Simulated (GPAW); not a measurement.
# 1T-MnBrI monolayer: dipole along the normal against field, fitted and tested on a withheld row

System: 1T-MnBrI monolayer, 1 I, 1 Mn and 1 Br in the cell. Cell as run: a = 4.041, b = 4.041, c = 17.148 Å, angles 90.0, 90.0, 120.0°, 3 atoms. From the study “Screening of a field by 1T-MnBrI monolayer”.

Method: GPAW, PAW setups; layer in a repeated cell with vacuum, relaxation of atoms and in-plane cell; induced dipole against applied field (GPAW 26.7.0). Settings shared by all rows: cutoff 400 eV. The levels nearest the Fermi level on the mesh lie 1.27 eV apart, so the slab is gapped there: the smearing puts the Fermi level inside the gap, and from either face the ionisation energy is the work function plus 0.61 eV. Both are Kohn-Sham levels on the mesh, and semilocal gaps are too small, so the affinity tends to come out too large and the ionisation energy too small. The relaxation of atoms and cell ran in a fully periodic cell without the dipole layer, so the atoms of this polar layer felt a small spurious field. One magnetic start was tried; another order may lie lower. The layer's cell and atoms come from the relaxation; spin-orbit coupling and temperature are left out.

Results; the value marked ? is withheld:

| field (V/Å) | dipole along the normal (e·Å) |
| --- | --- |
| -0.2 | -0.0929 |
| -0.1 | -0.0544 |
| -0.05 | ? |
| 0 | -0.0159 |
| 0.05 | 0.0033 |
| 0.1 | 0.0226 |
| 0.2 | 0.0611 |
| 0.3 | 0.0997 |

Fit the rows given and predict the dipole along the normal at field = -0.05 V/Å.

**Law.** In a weak field the induced dipole is proportional to the field, so the points should lie on a straight line whose intercept is the permanent dipole. In symbols, p = c0 + c1 F, with dipole along the normal in e·Å.

**Fit.** Least squares on 7 rows: the means are 0.05 for F and 0.00335714 for the value; the sums about the means are Sxx = 0.175 and Sxy = 0.0674. So c1 = Sxy/Sxx = 0.385143 and c0 = 0.00335714 − c1 × 0.05 = -0.0159.

| field (V/Å) | computed | fit | computed − fit |
| --- | --- | --- | --- |
| -0.2 | -0.0929 | -0.09293 | 0.00003 |
| -0.1 | -0.0544 | -0.05441 | 0.00001 |
| 0 | -0.0159 | -0.01590 | 0.00000 |
| 0.05 | 0.0033 | 0.00336 | -0.00006 |
| 0.1 | 0.0226 | 0.02261 | -0.00001 |
| 0.2 | 0.0611 | 0.06113 | -0.00003 |
| 0.3 | 0.0997 | 0.09964 | 0.00006 |

The slope, 0.385 e Å²/V, is the response of the cell; times 14.40 eV Å it is a polarisability volume α of 5.55 Å³. Over the cell's area of 14.14 Å², 4πα/A = 4.93 Å, which in a slab model is d (1 − 1/ε).

**Prediction.** At field = -0.05 V/Å the law predicts -0.03516 e·Å. The computed value is -0.0352 e·Å, within one unit of its last digit of the prediction. The row lies between fitted rows, so this is an interpolation. The miss is of the size of the rounding of the printed values.

Measured cost of this study's runs, whether or not they are used above (GPAW, whole script, PBE, spin-polarised, MnIBr, 3 atoms, k-mesh 9×9, cutoff 400 eV): 8 runs, 28 to 97 s each, on 1 thread of Intel Xeon 6975P-C (Granite Rapids), shared host.

[Hosts, paths, dates, database ids (printed as entryN), source tags and the programs' standing remarks are cut or masked in the printed files.]
